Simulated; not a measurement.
# Simulated STM of Pt(111)-c(4x2)-In surface alloy, part 2 of 3

What would an STM show on Pt(111)-c(4x2)-In surface alloy at several biases?

Plane-wave DFT, PBEsol, built-in PAW (the session's first sound run).

So far, work function, upper face (eV): step 2 (relaxing the slab) 5.12.

## Step 3: Band densities for the images

This step: plane-wave DFT, PBEsol, built-in PAW; Tersoff-Hamann images.

In the Tersoff-Hamann model the current follows the density of the states between the Fermi level and the bias, at the tip's place. That density is a faint tail, so the mesh is dense, empty bands are added and converged tightly, and narrow windows give the spectrum.

Contents of input.yaml:

```yaml
crystal:
  lattice:
    - [5.5437171645, 0.0, 0.0]
    - [0.0, 4.8009998959, 0.0]
    - [0.0, 0.0, 24.1856391657]
  atoms:
    - { symbol: Pt, position: [0.0, 0.0, 0.3514482268] }
    - { symbol: Pt, position: [0.25, 0.5, 0.3514482268] }
    - { symbol: Pt, position: [0.5, 0.0, 0.3514482268] }
    - { symbol: Pt, position: [0.75, 0.5, 0.3514482268] }
    - { symbol: Pt, position: [0.0, 0.66666667, 0.4450249581] }
    - { symbol: Pt, position: [0.25, 0.16666667, 0.4450249581] }
    - { symbol: Pt, position: [0.5, 0.66666667, 0.4450249581] }
    - { symbol: Pt, position: [0.75, 0.16666667, 0.4450249581] }
    - { symbol: Pt, position: [-0.0031641022, 0.3324831466, 0.5386823686] }
    - { symbol: Pt, position: [0.25, 0.832016021, 0.5373388548] }
    - { symbol: Pt, position: [0.5031641022, 0.3324831466, 0.5386823686] }
    - { symbol: Pt, position: [0.75, 0.8267611947, 0.5395587841] }
    - { symbol: Pt, position: [0.005723055, -0.0027473626, 0.6309788952] }
    - { symbol: Pt, position: [0.25, 0.500491758, 0.6312679143] }
    - { symbol: Pt, position: [0.494276945, -0.0027473626, 0.6309788952] }
    - { symbol: In, position: [0.75, 0.4967564478, 0.6462285793] }
kpoints:
  mp_grid: { grid: [12, 12, 1] }
hamiltonian:
  xc: pbesol
scf:
  occupations: { method: fermi_dirac, width: 0.05 }
  convergence: { dr2_threshold: 1.0e-09 }
  n_extra_bands: 31
efield:
  axis: 3
  dipole_correction: true
  ramp_position: 0.97
  ramp_width: 0.06
output:
  band_densities:
    - { e_range: [-0.05, 0] }
    - { e_range: [-0.4, 0] }
    - { e_range: [-1.2, 0] }
    - { e_range: [0, 0.05] }
    - { e_range: [0, 0.4] }
    - { e_range: [0, 1.2] }
    - { e_range: [-2.0, -1.8] }
    - { e_range: [-1.8, -1.6] }
    - { e_range: [-1.6, -1.4] }
    - { e_range: [-1.4, -1.2] }
    - { e_range: [-1.2, -1.0] }
    - { e_range: [-1.0, -0.8] }
    - { e_range: [-0.8, -0.6] }
    - { e_range: [-0.6, -0.4] }
    - { e_range: [-0.4, -0.2] }
    - { e_range: [-0.2, 0.0] }
    - { e_range: [0.0, 0.2] }
    - { e_range: [0.2, 0.4] }
    - { e_range: [0.4, 0.6] }
    - { e_range: [0.6, 0.8] }
    - { e_range: [0.8, 1.0] }
    - { e_range: [1.0, 1.2] }
    - { e_range: [1.2, 1.4] }
    - { e_range: [1.4, 1.6] }
    - { e_range: [1.6, 1.8] }
    - { e_range: [1.8, 2.0] }
  band_residual_tolerance: 0.0001
  dos: { projected: true, e_range: [-5, 4] }
  write_potential: true
  write_density: true
  volumetric_format: npy
```

Launch:

```
dft run input.yaml --threads 4 --pin off --max-ram 6144MiB --backend cpu --events-out ev --progress --plain --runs-dir out
```

Numbers of over 12 decimals in the logs are rounded to 6 here.

The program printed:

```text
[...]
Crystal: 16 atoms, lattice volume = 643.710 Å³
Basis set: ecut = 420 eV, 12563 PW (Γ)
Bands: 173, of which v1, the nominal top of the filled ones, is band 142 counted from 1 (141 counted from 0)
Symmetry: 2 space group operations
[...]
k-points: 49 of 144 (time reversal used)
[...]
SCF iter   1: F=—  HF=-191278.834733 eV  |F-HF|=—  |Δ(HF+E_count)|=         —  Δρ=9.27e-3  dr2=4.54e0  ethr=1.77e-3  p=0.069 e·Å  D=1.95e-2 V/Å  ΔV_dip=-0.47 eV  dr2_dipole=1.32e0  V_vac-E_F(+/−)=4.85/5.32 eV  ⟨swp⟩=8.0  Hψ=37241  notcnv=0  defer=465
[...]
SCF iter  14: F=-191278.732838 eV  HF=-191278.732838 eV  |F-HF|=3.78e-10  |Δ(HF+E_count)|=  5.53e-10  Δρ=1.53e-7  dr2=3.89e-10  ethr=1.00e-12  p=0.100 e·Å  D=2.81e-2 V/Å  ΔV_dip=-0.68 eV  dr2_dipole=2.82e-11  V_vac-E_F(+/−)=5.13/5.81 eV  ⟨swp⟩=4.0  Hψ=16606  notcnv=0
SCF 1 converged in 14 iterations: F = -191278.732838 eV  dr2 = 3.89e-10
[...]
WARN: The input density's exchange-correlation potential varies sharply where the density is thin. Do not read a vacuum level from v_tot or v_xc, or from such a field of the output density. On a cell that repeats whose density bears no net charge and no dipole along the vacuum's axis use v_es (v_loc + v_h of the components); under efield.dipole_correction with no amplitude use v_es + v_field, which holds any external [...]
SCF converged after 14 iterations
Free energy (F): -191278.732838 eV
[...]
Internal energy: -191278.529560 eV  (E = F + TS)
E sigma→0 (E₀):  -191278.631199 eV
Entropy (-TS):   -0.203277 eV (-12.705 meV/atom)
Fermi energy:    5.172008 eV
Dipole field:    D = 0.028135 V/Å  (p = 0.100085 e·Å, saw-weighted, corrected)
Work function:   Φ+ = 5.1263 eV   Φ− = 5.8068 eV
[...]
--- Band table (eV; the first three rows and the last of 49) ---
  k-point 0: bands = [... 138 lower, 5.2425, 5.3127, 5.3947, 5.4492, 5.4816, 5.5265, 5.7273, 5.7714, ... 27 higher]
  k-point 1: bands = [... 138 lower, 5.2329, 5.2415, 5.3797, 5.4286, 5.4490, 5.5192, 5.6946, 5.8822, ... 27 higher]
  k-point 2: bands = [... 138 lower, 5.1147, 5.1699, 5.2166, 5.2916, 5.4377, 5.4805, 5.5201, 5.6807, ... 27 higher]
  k-point 48: bands = [... 138 lower, 4.9572, 4.9901, 5.0658, 5.0962, 5.1720, 5.1721, 5.2299, 5.2579, ... 27 higher]
--- Band densities, each state counted as filled ---
  window                                       electrons  max residual (eV)  cut levels
  e_range: [-0.05, 0]                           1.333333             3.4e-6           0
  e_range: [-0.4, 0]                           11.611111             3.4e-6           0
  e_range: [-1.2, 0]                           28.500000             3.4e-6           0
  e_range: [0, 0.05]                            1.027778             7.5e-6           0
  e_range: [0, 0.4]                             7.736111             4.0e-5           0
  e_range: [0, 1.2]                            12.722222             4.1e-5           0
  e_range: [-2, -1.8]                           4.069444             1.5e-6           0
  e_range: [-1.8, -1.6]                         4.291667             1.3e-6           0
  e_range: [-1.6, -1.4]                         4.555556             1.4e-6           0
  e_range: [-1.4, -1.2]                         5.277778             1.7e-6           0
  e_range: [-1.2, -1]                           4.347222             1.3e-6           0
  e_range: [-1, -0.8]                           4.305556             1.4e-6           0
  e_range: [-0.8, -0.6]                         4.138889             1.5e-6           0
  e_range: [-0.6, -0.4]                         4.097222             1.5e-6           0
  e_range: [-0.4, -0.2]                         6.055556             1.7e-6           0
  e_range: [-0.2, 0]                            5.555556             3.4e-6           0
  e_range: [0, 0.2]                             4.500000             2.5e-5           0
  e_range: [0.2, 0.4]                           3.236111             4.0e-5           0
  e_range: [0.4, 0.6]                           1.527778             3.5e-5           0
  e_range: [0.6, 0.8]                           1.208333             4.0e-5           0
  e_range: [0.8, 1]                             1.097222             4.1e-5           0
  e_range: [1, 1.2]                             1.152778             4.0e-5           0
  e_range: [1.2, 1.4]                           0.861111             3.3e-5           0
  e_range: [1.4, 1.6]                           1.250000             3.5e-5           0
  e_range: [1.6, 1.8]                           0.805556             3.3e-5           0
  e_range: [1.8, 2]                             0.986111             3.1e-5           0
```

Run time: 8.4 min. Hardware: 4 threads of Arm Neoverse N1, shared host; peak memory 4.3 GiB.

This step gave:

```yaml
energy_at_zero_smearing: -191278.6312 eV
work_function_upper_face: 5.126 eV
work_function_lower_face: 5.807 eV
dipole_along_the_normal: 0.1001 e·Å
decay_constant_at_minus_0p05_v: 1.208 Å⁻¹
decay_constant_at_minus_0p4_v: 1.252 Å⁻¹
decay_constant_at_minus_1p2_v: 1.279 Å⁻¹
decay_constant_at_plus_0p05_v: 1.189 Å⁻¹
decay_constant_at_plus_0p4_v: 1.209 Å⁻¹
decay_constant_at_plus_1p2_v: 1.152 Å⁻¹
step_between_the_vacuum_levels: -0.6805 eV
```

Tip height over the top atom over a1 and a2. Constant current at the density 2.653e-05 e/Å^3, sample bias -0.05 V.

Ten even steps from '_' (2.30 Å) to '@' (2.68 Å):
```
++==--::______::--==++++++====--====++++
++==--::______::--==++++++++======++++++
++==--::..__..::--==++++++++++++++++++++
====--::......::--====++++**********++++
++====----------====++++**##########**++
++++==============++++**####%%%%%%####**
**++++++++**++++++++****##%%@@@@@@%%##**
**********************##%%@@@@@@@@@@%%##
**********##**********##%%@@@@@@@@@@%%##
**++++**********++++****##%%@@@@@@%%##**
++++++++++++++++++++++**####%%%%%%####**
======================++****######****++
------::::::::::------==++++******++++==
----::..........::----==================
==--::..______..::--====================
====--..______..--==========------======
++==--..______..--==++++++==------==++++
++==--::______::--==++++++==------==++++
```
Columns: a1 from 0 to 0.95; rows upwards: a2 from 0 to 0.944.

Tip height over the top atom over a1 and a2. Constant current at the density 7.659e-07 e/Å^3, sample bias -0.05 V.

Ten even steps from '0' (3.90 Å) to '9' (4.08 Å):
```
43211011234455555554
44321112344555666555
54332223345666666666
65443334456677777776
66554445566788888887
76665556667889999988
77666666677889999988
77776667777899999998
77766666777889999988
76666666667788999887
65555555556677888776
54444444445566777665
43332223334455666554
33211111233444555444
32110001123344444443
32100000123334444433
32100000123344444443
32110001123444444444
```
Columns: a1 from 0 to 0.95; rows upwards: a2 from 0 to 0.944.

Tip height over the top atom over a1 and a2. Constant current at the density 5.718e-06 e/Å^3, sample bias -0.4 V.

Values in Å, 12 rows by 16 columns, each cell a mean:
```
3.98 3.96 3.94 3.92 3.92 3.93 3.95 3.97 3.98 3.98 3.98 3.97 3.97 3.97 3.98 3.98
3.98 3.97 3.95 3.94 3.93 3.94 3.95 3.97 3.98 3.99 3.98 3.98 3.98 3.98 3.98 3.99
3.99 3.98 3.98 3.97 3.97 3.97 3.98 3.99 3.99 4.00 4.00 4.00 4.00 4.00 4.00 4.00
4.01 4.01 4.00 4.00 4.00 4.00 4.00 4.01 4.01 4.01 4.02 4.02 4.02 4.02 4.02 4.01
4.03 4.03 4.03 4.04 4.04 4.03 4.03 4.03 4.03 4.03 4.04 4.04 4.04 4.04 4.04 4.03
4.04 4.04 4.04 4.05 4.05 4.05 4.04 4.04 4.04 4.04 4.05 4.05 4.05 4.05 4.05 4.04
4.03 4.03 4.04 4.04 4.04 4.04 4.03 4.03 4.03 4.04 4.04 4.05 4.05 4.05 4.04 4.04
4.02 4.02 4.01 4.01 4.02 4.01 4.01 4.02 4.02 4.03 4.03 4.04 4.04 4.04 4.03 4.02
4.00 3.99 3.98 3.98 3.97 3.98 3.98 3.99 4.00 4.01 4.01 4.02 4.02 4.02 4.01 4.01
3.99 3.97 3.96 3.95 3.95 3.95 3.96 3.98 3.99 4.00 4.00 4.00 4.00 4.00 4.00 4.00
3.98 3.97 3.95 3.93 3.92 3.93 3.95 3.97 3.98 3.99 3.99 3.99 3.98 3.99 3.99 3.99
3.98 3.96 3.94 3.92 3.92 3.93 3.95 3.97 3.98 3.99 3.98 3.98 3.98 3.98 3.98 3.99
```
Columns: a1 from 0 to 0.95; rows upwards: a2 from 0 to 0.944.

Tip height over the top atom over a1 and a2. Constant current at the density 6.371e-04 e/Å^3, sample bias -1.2 V.

Ten even steps from '0' (2.40 Å) to '9' (2.60 Å):
```
87642124678864222468
77531113577764212467
65431113456653222356
54432223445543222345
44443334444444333444
44556665544444454444
45678887654455666554
45789998754456676654
45789998754456676654
45678987654445666544
33567776533334555433
22345554322233444332
22222222222222333222
33211011233332222233
54310001345543212345
66421012466654212456
87531013578764222467
87642124678864323468
```
Columns: a1 from 0 to 0.95; rows upwards: a2 from 0 to 0.944.

Density over a1 and a2. Constant height 4 Å over the top atom, sample bias +1.2 V.

Ten even steps from '0' (2.20 × 1e-5 e/Å³) to '9' (3.40 × 1e-5 e/Å³):
```
11000000011111111111
11100000111222222222
21110001112223333322
22111111122334444433
32211111223345565543
33222222233456777654
43222222234567888765
43322222334678999876
43322222334678999876
43222222234578999875
43221112234567888765
32111111123456777654
21110001112345555543
21100000112233444332
11000000011222232222
11000000011112222211
11000000011111111111
11000000011111111111
```
Columns: a1 from 0 to 0.95; rows upwards: a2 from 0 to 0.944.

The local density of states 4 A over the top atom by energy, zero at the Fermi level; values in e/(Å³ eV):

| energy (eV) | mean over the cell | over In (atom 16) | over Pt (atom 13) |
| --- | --- | --- | --- |
| -1.90 | 3.9e-6 | 3.8e-6 | 3.5e-6 |
| -1.70 | 7.5e-6 | 8.2e-6 | 7.0e-6 |
| -1.50 | 1.4e-5 | 1.6e-5 | 1.4e-5 |
| -1.30 | 1.6e-5 | 1.6e-5 | 1.7e-5 |
| -1.10 | 7.9e-6 | 6.9e-6 | 8.0e-6 |
| -0.90 | 1.2e-5 | 1.4e-5 | 1.2e-5 |
| -0.70 | 1.1e-5 | 1.1e-5 | 1.2e-5 |
| -0.50 | 1.2e-5 | 9.9e-6 | 1.3e-5 |
| -0.30 | 1.4e-5 | 1.4e-5 | 1.4e-5 |
| -0.10 | 1.5e-5 | 1.9e-5 | 1.3e-5 |
| -0.03 | 1.5e-5 | 1.9e-5 | 1.4e-5 |
| 0.03 | 1.4e-5 | 1.9e-5 | 1.3e-5 |
| 0.10 | 1.3e-5 | 1.7e-5 | 1.3e-5 |
| 0.30 | 1.6e-5 | 1.9e-5 | 1.5e-5 |
| 0.50 | 2.1e-5 | 2.7e-5 | 2.0e-5 |
| 0.70 | 2.0e-5 | 2.6e-5 | 1.7e-5 |
| 0.90 | 3.0e-5 | 4.5e-5 | 2.6e-5 |
| 1.10 | 2.9e-5 | 3.6e-5 | 2.7e-5 |
| 1.30 | 3.1e-5 | 4.8e-5 | 2.6e-5 |
| 1.50 | 4.9e-5 | 6.9e-5 | 4.3e-5 |
| 1.70 | 3.2e-5 | 5.4e-5 | 2.7e-5 |
| 1.90 | 4.6e-5 | 8.1e-5 | 3.4e-5 |

States from -1.2 to 0 eV. The planar mean of the window's density by height over the top atom:

| height over the top atom (Å) | planar mean of the window's density (e/Å³) |
| --- | --- |
| 1.50 | 0.00740 |
| 1.75 | 0.00407 |
| 2.00 | 0.00221 |
| 2.25 | 0.00119 |
| 2.50 | 6.4e-4 |
| 2.75 | 3.4e-4 |
| 3.00 | 1.8e-4 |
| 3.25 | 9.7e-5 |
| 3.50 | 5.1e-5 |
| 3.75 | 2.7e-5 |
| 4.00 | 1.4e-5 |
| 4.25 | 7.5e-6 |
| 4.50 | 4.0e-6 |
| 4.75 | 2.1e-6 |
| 5.00 | 1.1e-6 |
| 5.25 | 5.7e-7 |
| 5.50 | 3.0e-7 |
| 5.75 | 1.6e-7 |
| 6.00 | 8.3e-8 |
| 6.25 | 4.4e-8 |
| 6.50 | 2.3e-8 |
| 6.75 | 1.2e-8 |
| 7.00 | 6.5e-9 |

Projected DOS per atom over height of the atomic layer and energy from the Fermi level. Layers: Pt4 Pt4 Pt4 InPt3 from below.

Ten even steps from '_' (0.15 states/eV) to '@' (2.30 states/eV), each cell a mean:
```
________
________
________
________
________
________
________
______..
::......
**##**--
%%%%**++
**==++==
##====**
##==++++
**--++++
**====**
@@====**
@@######
######**
==**++==
--++**--
====++==
```
Columns: height of the atomic layer (Å) from 8.5 to 15.4; rows upwards: energy from the Fermi level (eV) from -4.97 to 3.92.

Band density in the ca plane at fractional y = 0.497, with atoms of Pt and In within 0.2 Å of it.

Ten steps, logarithmic in the rise over the least value, from '0' (0.00 × 1e-2 Å⁻³) to '9' (3.47 × 1e-2 Å⁻³), each cell a mean:
```
34444225678534787542001122100000000000000000
57777523555313455431001122110000000000000000
79999731332101222210011222210000000000000000
79999841111000011100012222210000000000000000
78999731332101223210011222210000000000000000
57777524555323555431001122110000000000000000
33443225678634787542001122100000000000000000
22222125688634777641112222100000000000000000
35666424666423566532444432100000000000000000
58988622443211334314777753210000000000000000
68999731111000111115898764210000000000000000
68999731111000112115898764210000000000000000
58988622443211344314777753210000000000000000
35666424666423566532444432100000000000000000
12222125688634777642112222100000000000000000
```
Columns run along c (16.0 Å, from fractional 0.31 to 0.97 of the cell), rows up along a (5.5 Å). Atoms in or near the plane, at fractional coordinates: Pt at (0.35, 0.25), Pt at (0.35, 0.75), Pt at (0.63, 0.25), In at (0.65, 0.75).

Band density in the ca plane at fractional y = 0.497, with atoms of Pt and In within 0.2 Å of it.

Ten steps, logarithmic in the rise over the least value, from '0' (0.00 Å⁻³) to '9' (0.37 Å⁻³), each cell a mean:
```
23443224666423676531001111100000000000000000
46776423454312455321001111100000000000000000
68889731222101222211012212110000000000000000
79999841111000111110012212110000000000000000
68889731222101222211012212110000000000000000
46776423454312455421001111100000000000000000
23343224666523676531001111100000000000000000
22222125677524677531112222100000000000000000
34565324565413566422444443210000000000000000
57888622343211344225777764210000000000000000
79999841121100122137988975310000000000000000
79999841121100122137988975310000000000000000
57887622343211344325766764210000000000000000
34565324565423566422344443210000000000000000
12222125677524677531112222100000000000000000
```
Columns run along c (16.0 Å, from fractional 0.31 to 0.97 of the cell), rows up along a (5.5 Å). Atoms in or near the plane, at fractional coordinates: Pt at (0.35, 0.25), Pt at (0.35, 0.75), Pt at (0.63, 0.25), In at (0.65, 0.75).

Band density in the ca plane at fractional y = 0.497, with atoms of Pt and In within 0.2 Å of it.

Ten steps, logarithmic in the rise over the least value, from '0' (0.00 × 1e-1 Å⁻³) to '9' (9.14 × 1e-1 Å⁻³), each cell a mean:
```
34444224666434666532111221100000000000000000
56777523454323454421111222100000000000000000
68989741232111232221012212110000000000000000
79999841111100111111013312110000000000000000
68989741232111232221012212110000000000000000
56777523454323455431111222100000000000000000
33443224666434666532111221100000000000000000
23332224676534677532233322100000000000000000
45665423565423565423466543210000000000000000
67888632343212343225788764210000000000000000
79999841122101122137999975310000000000000000
79999841122101122137998975310000000000000000
67888632343212343225788764210000000000000000
45665423565423566422466543210000000000000000
23332125676534677532233322100000000000000000
```
Columns run along c (16.0 Å, from fractional 0.31 to 0.97 of the cell), rows up along a (5.5 Å). Atoms in or near the plane, at fractional coordinates: Pt at (0.35, 0.25), Pt at (0.35, 0.75), Pt at (0.63, 0.25), In at (0.65, 0.75).

By hand: a state at energy E under a flat barrier decays with κ = 0.512 √(barrier in eV) Å⁻¹. For the window at +0.05 V the mean barrier is 5.13 − (+0.03) = 5.10 eV, so κ = 1.16 Å⁻¹ for states at the zone centre; the fit gives 1.19 Å⁻¹. It is larger, as for states with momentum along the surface, which decay faster.

Over the biases and setpoints the corrugation runs from 0.078 to 0.55 Å.

## Step 4: A changed input

A run with a changed input: it repeats the earlier run that gave the images with kpoints.mp_grid.grid from [12, 12, 1] to [3, 3, 1]; its output block differs too.

input.yaml, the sections that differ from step 3:

```yaml
kpoints:
  mp_grid: { grid: [3, 3, 1] }
output:
  band_densities: [{ e_range: [-0.4, 0] }, { e_range: [0, 0.4] }]
  write_potential: true
  write_density: true
  volumetric_format: npy
# crystal, hamiltonian, scf, efield: as in step 3
```

The program printed:

```text
[...]
Crystal: 16 atoms, lattice volume = 643.710 Å³
Basis set: ecut = 420 eV, 12563 PW (Γ)
Bands: 173, of which v1, the nominal top of the filled ones, is band 142 counted from 1 (141 counted from 0)
Symmetry: 2 space group operations
[...]
k-points: 4 of 9 (time reversal used)
[...]
SCF iter   1: F=—  HF=-191279.296882 eV  |F-HF|=—  |Δ(HF+E_count)|=         —  Δρ=9.81e-3  dr2=5.09e0  ethr=1.77e-3  p=0.069 e·Å  D=1.95e-2 V/Å  ΔV_dip=-0.47 eV  dr2_dipole=1.59e0  V_vac-E_F(+/−)=4.87/5.34 eV  ⟨swp⟩=8.0  Hψ=2980  notcnv=0  defer=51
[...]
SCF iter  15: F=-191279.168824 eV  HF=-191279.168824 eV  |F-HF|=6.40e-10  |Δ(HF+E_count)|=   2.62e-9  Δρ=1.57e-7  dr2=4.48e-10  ethr=1.00e-12  p=0.092 e·Å  D=2.59e-2 V/Å  ΔV_dip=-0.63 eV  dr2_dipole=4.24e-11  V_vac-E_F(+/−)=5.10/5.73 eV  ⟨swp⟩=15.8  Hψ=2800  notcnv=0
SCF 1 converged in 15 iterations: F = -191279.168824 eV  dr2 = 4.48e-10
[...]
SCF converged after 15 iterations
Free energy (F): -191279.168824 eV
[...]
Internal energy: -191278.997319 eV  (E = F + TS)
E sigma→0 (E₀):  -191279.083072 eV
Entropy (-TS):   -0.171505 eV (-10.719 meV/atom)
Fermi energy:    5.201671 eV
Dipole field:    D = 0.025920 V/Å  (p = 0.092207 e·Å, saw-weighted, corrected)
Work function:   Φ+ = 5.0993 eV   Φ− = 5.7262 eV
[...]
--- Band table (eV) ---
  k-point 0: bands = [... 138 lower, 5.2758, 5.3396, 5.4175, 5.5001, 5.5137, 5.5541, 5.7641, 5.8925, ... 27 higher]
  k-point 1: bands = [... 138 lower, 5.0753, 5.0788, 5.1709, 5.2868, 5.3308, 5.4296, 5.5597, 5.8264, ... 27 higher]
  k-point 2: bands = [... 138 lower, 4.8347, 4.9240, 4.9588, 4.9864, 5.0170, 5.0950, 5.3287, 5.7666, ... 27 higher]
  k-point 3: bands = [... 138 lower, 4.8556, 4.9700, 5.0998, 5.1930, 5.2722, 5.3496, 5.4659, 5.5567, ... 27 higher]
--- Band densities, each state counted as filled ---
  window                                       electrons  max residual (eV)  cut levels
  e_range: [-0.4, 0]                           11.777778             3.0e-6           0
  e_range: [0, 0.4]                             7.111111             2.8e-5           0
```

Run time: 47 s. Hardware: 4 threads; peak memory 2.1 GiB; 2.7 min of CPU time.

| quantity | this run | earlier run | difference |
| --- | --- | --- | --- |
| work function, upper face (eV) | 5.099 | 5.126 | -0.027 |
| work function, lower face (eV) | 5.726 | 5.807 | -0.081 |
| dipole along the normal (e·Å) | 0.09221 | 0.1001 | -0.0079 |
| decay constant at -0.4 V (Å⁻¹) | 1.258 | 1.252 | 0.0064 |
| corrugation at -0.4 V, setpoint from 2.5 Å (Å) | 0.3778 | 0.3037 | 0.074 |
| decay constant at +0.4 V (Å⁻¹) | 1.178 | 1.209 | -0.031 |
| corrugation at +0.4 V, setpoint from 2.5 Å (Å) | 0.6113 | 0.3715 | 0.24 |

What moves beyond 0.01 in its unit (for the dipole 0.5 % and 5e-5 e·Å, for corrugations under 0.1 Å a tenth of their size): corrugation at +0.4 V, setpoint from 2.5 Å (+0.24 Å), dipole along the normal (-0.00788 e·Å), work function, lower face (-0.0805 eV), corrugation at -0.4 V, setpoint from 2.5 Å (+0.0741 Å) and decay constant at +0.4 V (-0.0312 Å⁻¹), among others.

The change shows in the results, which are not taken further.

[end of part 2 of 3]

[Logs are printed without paths, hosts, clocks, repeated set-up lines and the standing remarks that a program may print on its own settings, such as how far it seeks lower states.]

[Hosts, paths, dates, database ids (printed as entryN), source tags and the programs' standing remarks are cut or masked in the printed files.]
